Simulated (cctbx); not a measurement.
## NiBi12S20 across an absorption edge

Space group I23 (no. 197), a = 12.1410 Å, b = 12.1410 Å, c = 12.1410 Å, α = 90.00°, β = 90.00°, γ = 90.00°.

```csv
atom,mult.,x,y,z,Ueq (Å²)
Bi1,24,0.1788,0.5154,0.3228,0.0020
Ni1,2,0,0,0,0.0033
S1,8,0.1143,0.1143,0.8857,0.0130
S2,24,0.0100,0.6343,1/4,0.0056
S3,8,0.3099,0.3099,0.6901,0.0038
```

This is a model crystal, built by substitution and not relaxed, with assumed displacement parameters.

Calculated with cctbx: free-atom f′ and f″ from the Sasaki tables, no fine structure; amplitudes in electrons.

| E (eV) | F 0 3 3 | F 1 1 2 | F 0 0 2 | F 1 3 0 |
| --- | --- | --- | --- | --- |
| 12819 | 256.0 | 106.0 | 176.5 | 456.2 |
| 13169 | 243.1 | 104.3 | 172.9 | 443.1 |
| 13299 | 232.6 | 103.1 | 170.1 | 432.6 |
| 13359 | 222.5 | 102.0 | 167.4 | 422.4 |
| 13389 | 212.4 | 100.9 | 164.7 | 412.3 |
| 13404 | 202.4 | 100.0 | 162.0 | 402.2 |
| 13411 | 193.4 | 99.1 | 159.6 | 393.2 |
| 13415 | 183.8 | 98.3 | 157.0 | 383.5 |
| 13423 | 192.2 | 110.1 | 157.0 | 386.1 |
| 13427 | 203.0 | 110.9 | 160.1 | 397.5 |
| 13434 | 212.3 | 111.7 | 162.7 | 407.3 |
| 13449 | 222.4 | 112.6 | 165.5 | 417.8 |
| 13479 | 232.5 | 113.5 | 168.3 | 428.2 |
| 13569 | 245.7 | 114.7 | 172.0 | 441.9 |
| 13819 | 259.2 | 115.8 | 175.7 | 456.0 |

**Question.** Which edge is crossed, and why do the reflections move as they do?

The L3 edge of Bi. The edge is at 13419 eV. f′ of Bi falls from -12.2 e at 13299 eV to -18.6 e at 4 eV below it, and f″ steps from 3.96 to 10.11 e across it. Over that approach |F| changes by -21 % (0 3 3), -5 % (1 1 2), -8 % (0 0 2) and -11 % (1 3 0): a reflection falls where Bi scatters in phase with the total and rises where it scatters against it; it hardly moves where the Bi term is small or cancels by symmetry or lies in quadrature to the total. The f″ term interferes with the normal scattering with opposite sign for the two Friedel mates. The largest Friedel difference in the scan is 31.5 % of the mean (1 1 2, at 13423 eV).

The run (cctbx, resonant scattering, NiBi12S20) took 0.37 s on 1 thread of Arm Neoverse N1, shared host.

[Logs are printed without paths, hosts, clocks, repeated set-up lines and the standing remarks that a program may print on its own settings, such as how far it seeks lower states.]
